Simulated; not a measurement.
# SnS (puckered layers in the stacking of the orthorhombic crystal): the gap up the ladder of methods, part 2 of 2

Aim: the gap of SnS (puckered layers in the stacking of the orthorhombic crystal) at several levels of theory on one structure, with the time that each takes.

Density functionals, hybrids and G0W0, plane waves, PAW. Known limits of the many-body steps: finite bands, screening cutoff and k mesh; no spin-orbit coupling in G0W0.

So far. Step 3 (PBE+SOC on the 4×6×1 mesh): Over mesh and listed points the gap is 1.036 eV, from k = (0.500, 0.000, 0.000) to k = (0.000, 0.350, 0.000). The least direct gap found is 1.348 eV, at k = (0.450, 0.000, 0.000). On the 4×6×1 mesh alone the same run gives 1.060 eV, so that mesh misses an edge of PBE+SOC: 1.060 − 1.036 = +0.024 eV.

### Step 5. G0W0@PBE, 6×6×1 mesh, 1339 empty bands, screening to 90 eV

G0W0 replaces the xc potential by a self-energy built once from the orbitals of the start. Levels are corrected in the window of bands that the input names, at points of the mesh.

This step: G0W0 on PBE, plane waves, PAW.

input.yaml

```yaml
crystal:
  lattice:
    - [4.2770633389, 0.0, 0.0]
    - [0.0, 4.027955396, 0.0]
    - [0.0, 0.0, 40.1]
  atoms:
    - { symbol: Sn, position: [0.1001419708, 0.25, 0.394526042] }
    - { symbol: Sn, position: [0.6049063369, 0.75, 0.4670840176] }
    - { symbol: S, position: [0.5171980031, 0.75, 0.4024525329] }
    - { symbol: S, position: [0.0182043658, 0.25, 0.4589668621] }
    - { symbol: Sn, position: [0.8998580292, 0.75, 0.605473958] }
    - { symbol: Sn, position: [0.3950936631, 0.25, 0.5329159824] }
    - { symbol: S, position: [0.4828019969, 0.25, 0.5975474671] }
    - { symbol: S, position: [0.9817956342, 0.75, 0.5410331379] }
  periodic: [true, true, false]
kpoints:
  mp_grid: { grid: [6, 6, 1] }
hamiltonian:
  xc: pbe
scf:
  occupations: { method: fixed }
  convergence: { dr2_threshold: 1.0e-10 }
gw:
  n_empty_bands: 1339
  ecut_chi: 90.0
  qp_bands: [v2, c2]
  qp_kpoints: band_edges
  screening: { model: contour_deformation }
```

On the command line:

```
dft run input.yaml --threads 3 --pin off --max-ram 92160MiB --backend cuda --events-out ev --progress --plain --runs-dir out --devices 1 --max-vram 13GiB  # rebuilt from the run's record
```

Numbers of over 12 decimals in the logs are rounded to 6 here.

Log:

```text
GPUs: using 1 of 1 available (devices: 1).
[...]
GPU FFT provider: cuFFT
GPU libraries: cuBLAS 13.8.2, cuFFT 12.4.0, cuSOLVER 12.3.4
Crystal: 8 atoms, lattice volume = 690.836 Å³
Basis set: ecut = 420 eV, 13477 PW (Γ)
Bands: 48, of which v1, the nominal top of the filled ones, is band 40 counted from 1 (39 counted from 0)
Symmetry: 4 space group operations
[...]
k-points: 16 of 36
[...]
1    42     -1.9773    -8.6709    -3.5781   -12.4964  0.7437    -1.7281    -1.7299  root
[...]
12    39     -4.8770   -15.4204     0.8320   -14.1616  0.7306    -5.3089    -5.3038  root
    12    40     -4.3684   -15.7267     0.1663   -15.2424  0.7439    -4.6887    -4.6864  root
    12    41     -2.8910    -8.8859    -3.1441   -12.2262  0.7558    -2.6939    -2.6948  root
    12    42     -2.7150    -8.7942    -3.1995   -12.2379  0.7505    -2.4693    -2.4708  root
[key lines of the parts left out:]
SCF converged after 10 iterations
Free energy (F): -27708.527600 eV
Fermi energy:    -4.368401 eV
```

Elapsed: 4.2 min, on 1 × NVIDIA H100 80GB HBM3 (shared by 6 runs) with 3 threads of AMD EPYC 7R13 (Zen 3), shared host; peak memory 11 GiB.

Numbers from this step:

- bands summed: 1379
- plane waves in the screening matrix: 1335
- G0W0 gap over the corrected points: 1.592 eV
- k of the valence top: -0.5, 0, 0
- k of the conduction bottom: 0, 0.3333, 0
- starting gap on the mesh: 1.085 eV
- Z at the valence top: 0.7439
- Z at the conduction bottom: 0.7572
- least direct G0W0 gap over the corrected points: 1.992 eV

Over 10 of 16 irreducible mesh points the G0W0 gap is 1.592 eV, from k = (-0.500, 0.000, 0.000) to k = (0.000, 0.333, 0.000). The PBE gap of this run on the mesh is 1.085 eV. The two states that bound the G0W0 gap lie that far apart at the start, so the correction of the gap is 1.592 − 1.085 = +0.507 eV. The program's warnings for this run: eigensolver not converged.

### Step 6. All levels together

Each gap is the least one over the points named; times are wall times on shared hosts, not benchmarks. A G0W0 time includes the run's own self-consistent start. Runs with listed points see these and the mesh alone, so an edge that moves elsewhere is missed. Rows marked * are further runs, not shown as steps, whose inputs differ from the G0W0 step on the same start in the columns given; solver thresholds can differ too. Symmetry makes (0.500, 0.000, 0.000) and (-0.500, 0.000, 0.000) one point.

| level | mesh | files, cutoff | bands summed, screening | points | gap (eV) | valence top | conduction bottom | least direct gap (eV) | time |
| --- | --- | --- | --- | --- | --- | --- | --- | --- | --- |
| PBE | 4×6×1 | soft_2 PAW, 420 eV | - | mesh and path | 1.059 | (0.500, 0.000, 0.000) | (0.000, 0.350, 0.000) | 1.395 | 8.8 s |
| PBE+SOC | 4×6×1 | soft_2 PAW, 420 eV | - | mesh and listed points | 1.036 | (0.500, 0.000, 0.000) | (0.000, 0.350, 0.000) | 1.348 | 9.8 s |
| HSE06 | 4×6×1 | soft_2 PAW, 420 eV | - | mesh and listed points | 1.442 | (0.500, 0.000, 0.000) | (0.000, 0.350, 0.000) | 1.821 | 55 s |
| G0W0@PBE* | 6×6×1 | soft_2 PAW, 420 eV | 594, 50 eV | 10 of 16 irreducible mesh points | 1.467 | (-0.500, 0.000, 0.000) | (0.000, 0.333, 0.000) | 1.894 | 84 s |
| G0W0@PBE | 6×6×1 | soft_2 PAW, 420 eV | 1379, 90 eV | 10 of 16 irreducible mesh points | 1.592 | (-0.500, 0.000, 0.000) | (0.000, 0.333, 0.000) | 1.992 | 4.2 min |

### Step 7. Summary of results

| Property | Result |
| --- | --- |
| PBE, over mesh and path | 1.059 eV |
| PBE+SOC, over mesh and listed points | 1.036 eV |
| HSE06, over mesh and listed points | 1.442 eV |
| G0W0@PBE (1379 bands, 6×6×1), over 10 of 16 irreducible mesh points | 1.592 eV |
| known limits | finite bands, screening cutoff and k mesh; no spin-orbit coupling in G0W0 |

In words: The rows run from 1.036 eV (PBE+SOC) to 1.592 eV (G0W0@PBE (1379 bands, 6×6×1)). They differ in mesh, bands and screening cutoff of G0W0 and the points over which the gap was sought as well as in level, so only pairs that share these are like for like. PBE+SOC against PBE: 1.036 − 1.059 = −0.023 eV, with the same mesh, set of files (read in its fully relativistic form for the spin-orbit run) and cutoff, and both edges at the same k points. The spin-orbit run sees mesh and listed points alone, so its gap is an upper bound: the coupling can move an edge off these points, and the change over the zone, its sign included where it is small, is not known. HSE06 against PBE: 1.442 − 1.059 = +0.383 eV, with the same mesh, files and cutoff, and both edges at the same k points. G0W0@PBE (1379 bands, 6×6×1) moves the gap of its own start on the mesh by 1.592 − 1.085 = +0.507 eV, between the same two levels. Over mesh and path, PBE puts the conduction bottom at k = (0.000, 0.350, 0.000), where no G0W0 correction was computed. The G0W0 gap over the whole zone is therefore not known from this run; at its settings it can only be equal to or under the 1.592 eV found, and no correction is carried over from another point. For the start itself the gap is 1.059 eV over mesh and path and 1.085 eV on the mesh of the G0W0 run, in runs that differ in mesh (4×6×1 and 6×6×1). What spin-orbit coupling does to the G0W0 levels was not computed, so no sum with the G0W0 gap is formed. For G0W0@PBE: from 594 bands and 50 eV to 1379 bands and 90 eV the gap moves by 1.592 − 1.467 = +0.125 eV; bands and screening cutoff rise together, so their parts are not told apart. Two runs can't test a law of convergence, so the limit is not known. For G0W0@PBE (1379 bands, 6×6×1): the program's warnings for this run: eigensolver not converged. The G0W0 runs are scalar-relativistic. No pair of G0W0 runs that differ in the mesh alone is shown (6×6×1 is a supercell whose nearest images lie 24 Å apart), so the error from the mesh is not known here. G0W0 is shown with one set of atomic data (soft_2 PAW), so the error from the files is not known here.

[Paths, hosts, dates, memory and timing lines, banners, echoed tables and standing remarks are left out of the program output.]

[Logs are printed without paths, hosts, clocks, repeated set-up lines and the standing remarks that a program may print on its own settings, such as how far it seeks lower states.]

[Runs of the session that timed out or met a known fault of the program may be left out.]

[Cells called generated may have been cut or substituted from an entry of the Crystallography Open Database or the Materials Project.]

[Hosts, paths, dates, database ids (printed as entryN), source tags and the programs' standing remarks are cut or masked in the printed files.]
